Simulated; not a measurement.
# GaSb monolayer: modes against uniaxial strain along a, the zigzag direction, with the width clamped

Wanted: the shifts of the zone-centre modes of GaSb monolayer with strain.

Program: an electronic-structure code. Level of theory: DFT LDA, scalar-relativistic, plane waves, PAW; PAW set soft_1. Results are calculated unless marked as measured.

Most raw output is cut from this account.

## Step 1: Set-up

The cell holds 2 atoms: 1 Ga and 1 Sb. Its edges and angles: a = 4.400 Å, b = 4.400 Å, c = 25.200 Å, α = 90.0°, β = 90.0°, γ = 120.0°. Vacuum lies along c. The height across the vacuum is the one that the program set for its solve, not the one typed.

## Step 2: Relaxation

Harmonic phonons are second derivatives at a point where the forces vanish, and they are wanted at zero stress, so atoms and cell are relaxed first. The program lengthens the typed cell of 20.0 Å along the normal to 25.2 Å, as its cut-off of the electrostatics needs, and moves no atom.

Contents of input.yaml:

```yaml
crystal:
  lattice:
    - [4.4, 0.0, 0.0]
    - [-2.2, 3.81051, 0.0]
    - [0.0, 0.0, 20.0]
  atoms:
    - { symbol: Ga, position: [0.333333, 0.666667, 0.5175] }
    - { symbol: Sb, position: [0.666667, 0.333333, 0.4825] }
  periodic: [true, true, false]
kpoints:
  mp_grid: { grid: [9, 9, 1] }
hamiltonian:
  xc: lda
  pseudopotentials: { kind: paw, paw: { folder: soft_1 }, xc_functional: pbe }
scf:
  occupations: { method: gaussian, width: 0.02 }
output:
  forces: true
  stress: true
  eigenvalues: true
relax:
  adjacent_minimum: "off"
  f_tol: 0.005
  max_steps: 80
  cell: { stress_2d_tol: 0.02 }
```

Command:

```console
dft run input.yaml --threads 4 --pin off --max-ram 16384MiB --backend cpu --events-out ev --progress --plain --runs-dir out
```

It took 19 s on 4 threads of Arm Neoverse V1, shared host; peak memory 0.63 GiB; 71 s of CPU time.

Step by step:

```tsv
step	energy less that of the first step (eV)	largest force component (eV/Å)	volume (Å³)
1	0.0000	0.2850	422.51
2	-0.0557	0.1088	407.25
3	-0.0657	0.0598	398.94
4	-0.0666	0.0054	397.64
5	-0.0666	0.0026	397.71
6*	-0.0663	0.0026	397.71
```

Relaxation steps marked * repeat the geometry before them on a plane-wave basis chosen anew for their cell, so energy and pressure can jump there.

The run keeps the 6 symmetry operations that it works with, so distortions that break them were not tested.

```tsv
cell as run	before	after	change
a (Å)	4.400	4.269	-3.0 %
b (Å)	4.400	4.269	-3.0 %
```

The atoms that moved most (Å, along periodic axes as changes of fractional coordinates times the final cell, across vacuum about the mean position):

```tsv
atom	dx	dy	dz	length
Ga1	0.000	0.000	-0.024	0.024
Sb2	0.000	0.000	0.024	0.024
```

The relaxed structure:

```xyz
2
Lattice="4.2689 0.0000 0.0000 -2.1345 3.6970 0.0000 0.0000 0.0000 25.2000" Properties=species:S:1:pos:R:3
Ga    0.0000    2.4647   10.3257
Sb    2.1345    1.2323    9.6743
```

Numbers from this step:

| Property | Result |
| --- | --- |
| gap on the k-mesh | 1.016 eV |
| area per atom | 7.891 Å² |

The relaxation ends with a largest force component of 0.0026 eV/Å.

## Step 3: Tight relaxation

Phonons need small forces and stress, so the relaxation is finished with tight tolerances on 9×9×1 k points.

Contents of input.yaml:

```yaml
crystal:
  lattice:
    - [4.2689073583, 0.0, 0.0]
    - [-2.1344536791, 3.6969822187, 0.0]
    - [0.0, 0.0, 25.2]
  atoms:
    - { symbol: Ga, position: [0.3333333333, 0.6666666667, 0.4097496447] }
    - { symbol: Sb, position: [0.6666666667, 0.3333333333, 0.383901149] }
  periodic: [true, true, false]
kpoints:
  mp_grid: { grid: [9, 9, 1] }
hamiltonian:
  xc: lda
  pseudopotentials: { kind: paw, paw: { folder: soft_1 }, xc_functional: pbe }
scf:
  occupations: { method: fixed }
output:
  forces: true
  stress: true
  eigenvalues: true
  write_density: true
  write_potential: true
  elf: true
  volumetric_format: npy
relax:
  adjacent_minimum: "off"
  f_tol: 0.001
  max_steps: 60
  cell: { stress_2d_tol: 0.002 }
```

Wall time 11 s (4 threads); peak memory 0.61 GiB; 41 s of CPU time.

Little changed from the start: no atom moved by 0.005 Å and no cell edge by 0.1 %.

Numbers from this step:

```
gap on the k-mesh : 1.017 eV
area per atom     : 7.89 Å²
```

Valence density in the ac plane at fractional y = 0.333, with atoms of Sb within 0.2 Å of it. It is the smooth field of the valence electrons, not physical close to the nuclei.

Ten steps, logarithmic in the rise over the least value, from '0' (0.00 × 1e0 e/Å³) to '9' (9.88 × 1e0 e/Å³), each cell a mean:
```
00000000000000
00000000000000
00000000000000
00000000000000
00000000000000
00000000000000
00000000000000
00000000000000
00000000000000
00000000000000
00000000000000
00000000000000
00000000000000
11111122333221
22122346999743
10001124676432
00000000000000
00000000000000
00000000000000
00000000000000
00000000000000
00000000000000
00000000000000
00000000000000
```
Columns run along a (4.3 Å), rows up along c (25.2 Å). Atoms in or near the plane, at fractional coordinates: Sb at (0.67, 0.38).

Electrostatic potential energy in the ac plane at fractional y = 0.333, with atoms of Sb within 0.2 Å of it. With pseudopotentials it is smooth inside the atoms' cores, unlike the true potential.

Ten even steps from '0' (-19 eV) to '9' (0 eV), each cell a mean:
```
99999999999999
99999999999999
99999999999999
99999999999999
99999999999999
99999999999999
99999999999999
99999999999999
99999999999999
99999999999999
99999999999999
99999999999999
99999999999999
88788876545578
77777510000004
89998753211247
99999999999999
99999999999999
99999999999999
99999999999999
99999999999999
99999999999999
99999999999999
99999999999999
```
Columns run along a (4.3 Å; values clipped at the 3rd and 97th percentile), rows up along c (25.2 Å). Atoms in or near the plane, at fractional coordinates: Sb at (0.67, 0.38).

ELF in the ac plane at fractional y = 0.333, with atoms of Sb within 0.2 Å of it. It is the smooth field of the valence electrons, not physical close to the nuclei.

Values, 24 rows by 14 columns, each cell a mean:
```
0.00 0.00 0.00 0.00 0.00 0.00 0.00 0.00 0.00 0.00 0.00 0.00 0.00 0.00
0.00 0.00 0.00 0.00 0.00 0.00 0.00 0.00 0.00 0.00 0.00 0.00 0.00 0.00
0.00 0.00 0.00 0.00 0.00 0.00 0.00 0.00 0.00 0.00 0.00 0.00 0.00 0.00
0.00 0.00 0.00 0.00 0.00 0.00 0.00 0.00 0.00 0.00 0.00 0.00 0.00 0.00
0.00 0.00 0.00 0.00 0.00 0.00 0.00 0.00 0.00 0.00 0.00 0.00 0.00 0.00
0.00 0.00 0.00 0.00 0.00 0.00 0.00 0.00 0.00 0.00 0.00 0.00 0.00 0.00
0.00 0.00 0.00 0.00 0.00 0.00 0.00 0.00 0.00 0.00 0.00 0.00 0.00 0.00
0.00 0.00 0.00 0.00 0.00 0.00 0.00 0.00 0.00 0.00 0.00 0.00 0.00 0.00
0.00 0.00 0.00 0.00 0.00 0.00 0.00 0.00 0.00 0.00 0.00 0.00 0.00 0.00
0.00 0.00 0.00 0.00 0.00 0.00 0.00 0.00 0.00 0.00 0.00 0.00 0.00 0.00
0.00 0.00 0.00 0.00 0.00 0.00 0.00 0.00 0.00 0.00 0.00 0.00 0.00 0.00
0.02 0.01 0.01 0.01 0.02 0.02 0.03 0.04 0.05 0.06 0.06 0.05 0.03 0.02
0.18 0.16 0.15 0.16 0.17 0.20 0.24 0.28 0.31 0.32 0.31 0.29 0.25 0.21
0.46 0.39 0.35 0.37 0.44 0.52 0.54 0.50 0.46 0.44 0.45 0.48 0.53 0.54
0.52 0.38 0.30 0.35 0.48 0.55 0.46 0.27 0.12 0.08 0.10 0.21 0.40 0.53
0.43 0.22 0.12 0.17 0.36 0.57 0.61 0.54 0.45 0.40 0.43 0.51 0.60 0.60
0.16 0.05 0.02 0.04 0.12 0.32 0.51 0.65 0.70 0.73 0.71 0.67 0.56 0.39
0.01 0.00 0.00 0.00 0.01 0.04 0.09 0.16 0.21 0.23 0.22 0.18 0.11 0.05
0.00 0.00 0.00 0.00 0.00 0.00 0.00 0.01 0.01 0.01 0.01 0.01 0.00 0.00
0.00 0.00 0.00 0.00 0.00 0.00 0.00 0.00 0.00 0.00 0.00 0.00 0.00 0.00
0.00 0.00 0.00 0.00 0.00 0.00 0.00 0.00 0.00 0.00 0.00 0.00 0.00 0.00
0.00 0.00 0.00 0.00 0.00 0.00 0.00 0.00 0.00 0.00 0.00 0.00 0.00 0.00
0.00 0.00 0.00 0.00 0.00 0.00 0.00 0.00 0.00 0.00 0.00 0.00 0.00 0.00
0.00 0.00 0.00 0.00 0.00 0.00 0.00 0.00 0.00 0.00 0.00 0.00 0.00 0.00
```
Columns run along a (4.3 Å), rows up along c (25.2 Å). Atoms in or near the plane, at fractional coordinates: Sb at (0.67, 0.38).

The largest force component left is 0.69 meV/Å, within the tolerances set.

## Step 4: Zone-centre response at rest

Phonons follow from the second derivative of the energy, found here by linear response.

The modes at rest are the reference of the series.

input.yaml, the sections that differ from step 3:

```yaml
crystal:
  lattice:
    - [4.2686047967, 0.0, 0.0]
    - [-2.1343023983, 3.6967201926, 0.0]
    - [0.0, 0.0, 25.2]
  atoms:
    - { symbol: Ga, position: [0.3333333333, 0.6666666667, 0.4097773206] }
    - { symbol: Sb, position: [0.6666666667, 0.3333333333, 0.3838734731] }
  periodic: [true, true, false]
output:
  eigenvalues: true
phonons:
  method: dfpt
# kpoints, hamiltonian, scf: as in step 3
# relax: removed
```

Wall time 26 s (4 threads); peak memory 1 GiB; 95 s of CPU time.

Numbers from this step:

| Item | Value |
| --- | --- |
| sum-rule residual before enforcement | 2.08e-4 eV/Å² |
| point group | 3m |
| highest optical mode at the zone centre (no LO-TO term) | 244.7 cm⁻¹ |
| lowest optical zone-centre mode | 127.0 cm⁻¹ |

Without the LO-TO term. Patterns of degenerate modes are one choice out of their space. The modes at Γ (shares of kinetic energy by element, %):

```tsv
mode	frequency (cm⁻¹)	symmetry	Ga %	Sb %
1	0.0	acoustic	36	64
2	0.0	acoustic	36	64
3	0.0	acoustic	36	64
4	127.0	A1	64	36
5	244.7	E	64	36
6	244.7	E	64	36
```

Displacements in mode 4 (127.0 cm⁻¹), the largest set to 1:
```
Ga1  0.00  0.00  1.00
Sb2  0.00  0.00 -0.57
```

Displacements in mode 5 (244.7 cm⁻¹), the largest set to 1:
```
Ga1  0.00  1.00  0.00
Sb2  0.00 -0.57  0.00
```

Before it was imposed, the acoustic sum rule was missed by 2.1e-4 eV/Å². Small misses are needed for a sound result but don't prove that mesh and cutoff are converged. The lowest optical mode is real, 127 cm⁻¹.

## Step 5: A member of the series: uniaxial strain of +5 % along a, the zigzag direction, with the width clamped

The cell takes a uniaxial strain of +5 % along a, the zigzag direction, with the width clamped. The cell is held, and the atoms relax in it.

input.yaml, the sections that differ from step 4:

```yaml
crystal:
  lattice:
    - [4.4820350366, 0.0, 0.0]
    - [-2.2410175183, 3.6967201926, 0.0]
    - [0.0, 0.0, 25.2]
  atoms:
    - { symbol: Ga, position: [0.3311616729, 0.6623233458, 0.4089556235] }
    - { symbol: Sb, position: [0.6688383271, 0.3376766542, 0.3846951702] }
  periodic: [true, true, false]
scf:
  occupations: { method: gaussian, width: 0.02 }
output:
  forces: true
  stress: true
  eigenvalues: true
relax:
  adjacent_minimum: "off"
  f_tol: 0.001
  max_steps: 60
# kpoints, hamiltonian: as in step 4
# phonons: removed
```

Elapsed: 21 s, on 4 threads; peak memory 0.68 GiB; 81 s of CPU time.

Relaxation path:

```tsv
step	energy less that of the first step (eV)	largest force component (eV/Å)
1	0.0000	0.0617
2	-0.0002	0.0282
3	-0.0003	0.0001
4	-0.0003	0.0001
```

The run keeps the 2 symmetry operations that it works with, so distortions that break them were not tested.

The relaxed structure:

```xyz
2
Lattice="4.4820 0.0000 0.0000 -2.2410 3.6967 0.0000 0.0000 0.0000 25.2000" Properties=species:S:1:pos:R:3
Ga    0.0000    2.4448   10.3017
Sb    2.2410    1.2520    9.6983
```

This step gave:

```yaml
gap_on_the_k_mesh: 0.4370 eV
area_per_atom: 8.284 Å²
```

The largest force component left is 0.16 meV/Å.

## Step 6: Zone-centre modes of the member: uniaxial strain of +5 % along a, the zigzag direction, with the width clamped

The zone-centre modes follow for uniaxial strain of +5 % along a, the zigzag direction, with the width clamped.

input.yaml, the sections that differ from step 5:

```yaml
crystal:
  lattice:
    - [4.4820350366, 0.0, 0.0]
    - [-2.2410175183, 3.6967201926, 0.0]
    - [0.0, 0.0, 25.2]
  atoms:
    - { symbol: Ga, position: [0.3306659435, 0.661331887, 0.4087958468] }
    - { symbol: Sb, position: [0.6693340565, 0.338668113, 0.3848549469] }
  periodic: [true, true, false]
scf:
  occupations: { method: fixed }
output:
  eigenvalues: true
phonons:
  method: dfpt
# kpoints, hamiltonian: as in step 5
# relax: removed
```

Wall time 39 s (4 threads); peak memory 1.1 GiB; 2.4 min of CPU time.

Numbers from this step:

| Property | Result |
| --- | --- |
| sum-rule residual before enforcement | 2.75e-4 eV/Å² |
| point group | m |
| highest optical mode at the zone centre (no LO-TO term) | 228.8 cm⁻¹ |
| lowest optical zone-centre mode | 120.4 cm⁻¹ |

Without the LO-TO term. Patterns of degenerate modes are one choice out of their space. Modes at Γ, with each element's share of the kinetic energy:

```tsv
mode	frequency (cm⁻¹)	symmetry	Ga %	Sb %
1	0.0	acoustic	36	64
2	0.0	acoustic	36	64
3	0.0	acoustic	36	64
4	120.4	A'	64	36
5	220.6	A''	64	36
6	228.8	A'	64	36
```

The lowest optical mode is real, 120 cm⁻¹, and the highest lies at 228.8 cm⁻¹.

For the highest optical mode at the zone centre (no LO-TO term), step 4 gave 245 cm⁻¹; this run, with strain 5 %, gives 229 cm⁻¹ (-6 %).

## Step 7: A member of the series: uniaxial strain of -3 % along a, the zigzag direction, with the width clamped

The cell takes a uniaxial strain of -3 % along a, the zigzag direction, with the width clamped. The cell is held, and the atoms relax in it.

input.yaml, the sections that differ from step 6:

```yaml
crystal:
  lattice:
    - [4.1405466527, 0.0, 0.0]
    - [-2.0702733263, 3.6967201926, 0.0]
    - [0.0, 0.0, 25.2]
  atoms:
    - { symbol: Ga, position: [0.3345253275, 0.6690506549, 0.4102856969] }
    - { symbol: Sb, position: [0.6654746725, 0.3309493451, 0.3833650968] }
  periodic: [true, true, false]
scf:
  occupations: { method: gaussian, width: 0.02 }
output:
  forces: true
  stress: true
  eigenvalues: true
relax:
  adjacent_minimum: "off"
  f_tol: 0.001
  max_steps: 60
# kpoints, hamiltonian: as in step 6
# phonons: removed
```

Wall time 19 s (4 threads); peak memory 0.66 GiB; 75 s of CPU time.

Step by step:

```tsv
step	energy less that of the first step (eV)	largest force component (eV/Å)
1	0.0000	0.0986
2	-0.0007	0.0257
3	-0.0007	0.0001
4	-0.0007	0.0001
```

Forces are held to the 2 operations that the run works with; a distortion that breaks them can't arise in this run.

Final coordinates:

```
Ga Sb
1.0
     4.14055    0.00000    0.00000
    -2.07027    3.69672    0.00000
     0.00000    0.00000   25.20000
Ga Sb
1 1
Direct
  0.33514 0.67029 0.41057
  0.66486 0.32971 0.38308
```

This step gave:

```yaml
gap_on_the_k_mesh: 0.9626 eV
area_per_atom: 7.653 Å²
```

The largest force component left is 0.20 meV/Å.

## Step 8: Zone-centre modes of the member: uniaxial strain of -3 % along a, the zigzag direction, with the width clamped

The zone-centre modes follow for uniaxial strain of -3 % along a, the zigzag direction, with the width clamped.

input.yaml, the sections that differ from step 7:

```yaml
crystal:
  lattice:
    - [4.1405466527, 0.0, 0.0]
    - [-2.0702733263, 3.6967201926, 0.0]
    - [0.0, 0.0, 25.2]
  atoms:
    - { symbol: Ga, position: [0.3351443903, 0.6702887805, 0.4105667505] }
    - { symbol: Sb, position: [0.6648556097, 0.3297112195, 0.3830840432] }
  periodic: [true, true, false]
scf:
  occupations: { method: fixed }
output:
  eigenvalues: true
phonons:
  method: dfpt
# kpoints, hamiltonian: as in step 7
# relax: removed
```

Wall time 35 s (4 threads); peak memory 1 GiB; 2.2 min of CPU time.

This step gave:

```yaml
sum_rule_residual_before_enforcement: 1.33e-4 eV/Å²
highest_optical_mode_at_the_zone_centre_no_lo_to_term: 254.9 cm⁻¹
lowest_optical_zone_centre_mode: 133.2 cm⁻¹
```

Without the LO-TO term. Patterns of degenerate modes are one choice out of their space. The modes at Γ (shares of kinetic energy by element, %):

```tsv
mode	frequency (cm⁻¹)	symmetry	Ga %	Sb %
1	0.0	acoustic	36	64
2	0.0	acoustic	36	64
3	0.0	acoustic	36	64
4	133.2	A'	64	36
5	254.0	A'	64	36
6	254.9	A''	64	36
```

The lowest optical mode is real, 133 cm⁻¹, and the highest lies at 254.9 cm⁻¹.

Between step 4 and this run (strain -3 %) the value for the highest optical mode at the zone centre (no LO-TO term) moves from 245 cm⁻¹ to 255 cm⁻¹ (+4 %).

## Step 9: The series together

The members are set side by side, also those not shown above.

Energies are extrapolated to zero smearing, and E0 is that at rest; the cell is clamped and the atoms are relaxed. State of the crystal along the series:

```tsv
strain (%)	E - E0 (meV/atom)	gap on mesh (eV)
-3	10.04	0.9626
-2	4.4	1.071
-1	1.083	1.048
0	0	1.017
1	1.053	0.9009
2	4.145	0.7787
3	9.174	0.6594
4	16.03	0.5452
5	24.61	0.437
```

Optical modes are counted from below at rest and tracked from member to member by their patterns, and modes that stay within 0.3 cm⁻¹ of each other stand once; labels, where given, are those at rest, then, where named, those of the strained cell; the cell is clamped and the atoms are relaxed. Optical modes along the series:

```tsv
strain (%)	optical mode 1 A1 to A' (cm⁻¹)	optical mode 2 E to A'' single part (cm⁻¹)	optical mode 3 E to A' single part (cm⁻¹)
-3	133.2	254.9	254
-2	131	251.9	251
-1	128.9	248.5	247.8
0	127	244.7	244.7
1	125.3	240.6	241.5
2	123.8	236.1	238.3
3	122.5	231.2	235.2
4	121.4	226.1	232
5	120.4	220.6	228.8
```

Value and slope at zero strain of a cubic (a lower polynomial where under five rows exist) through the rows within 2 % of rest. Slopes at rest:

```tsv
mode	frequency (cm⁻¹)	shift per percent of strain (cm⁻¹)
optical mode 1 A1 to A'	127	-1.81
optical mode 2 E to A'' single part	244.7	-3.96
optical mode 3 E to A' single part	244.7	-3.16
```

## Step 10: Outcome

* members: 9
* highest optical mode at the zone centre (no LO-TO term), at rest: 244.7 cm⁻¹
* optical mode 1 A1 to A', shift per percent: -1.81 cm⁻¹
* optical mode 2 E to A'' single part, shift per percent: -3.96 cm⁻¹
* optical mode 3 E to A' single part, shift per percent: -3.16 cm⁻¹

**Reading.** The strain lowers the symmetry: the level at 244.7 cm⁻¹ splits, into 220.6 and 228.8 cm⁻¹ at +5 %. The fastest shift in the table of slopes is -4.0 cm⁻¹ for each percent (optical mode 2 E to A'' single part). The width is clamped, so the contraction across the strain that a free sheet shows is left out. These are harmonic frequencies at zero temperature: anharmonic shifts, linewidths and thermal expansion are left out. Spin-orbit coupling is left out, which can matter for the heavy elements here. The starting cell was built on a prototype and not taken from a measurement. The PAW files were made for PBE; the program adapts parts of them to the functional of the run, but their partial waves stay those of PBE, an approximation that was not tested in this session. Only the zone centre was solved, so an instability at another wavevector cannot show here. In a sheet the LO-TO splitting vanishes at the zone centre, so no such term is missing here.

[Logs are printed without paths, hosts, clocks, repeated set-up lines and the standing remarks that a program may print on its own settings, such as how far it seeks lower states.]

[Hosts, paths, dates, database ids (printed as entryN), source tags and the programs' standing remarks are cut or masked in the printed files.]
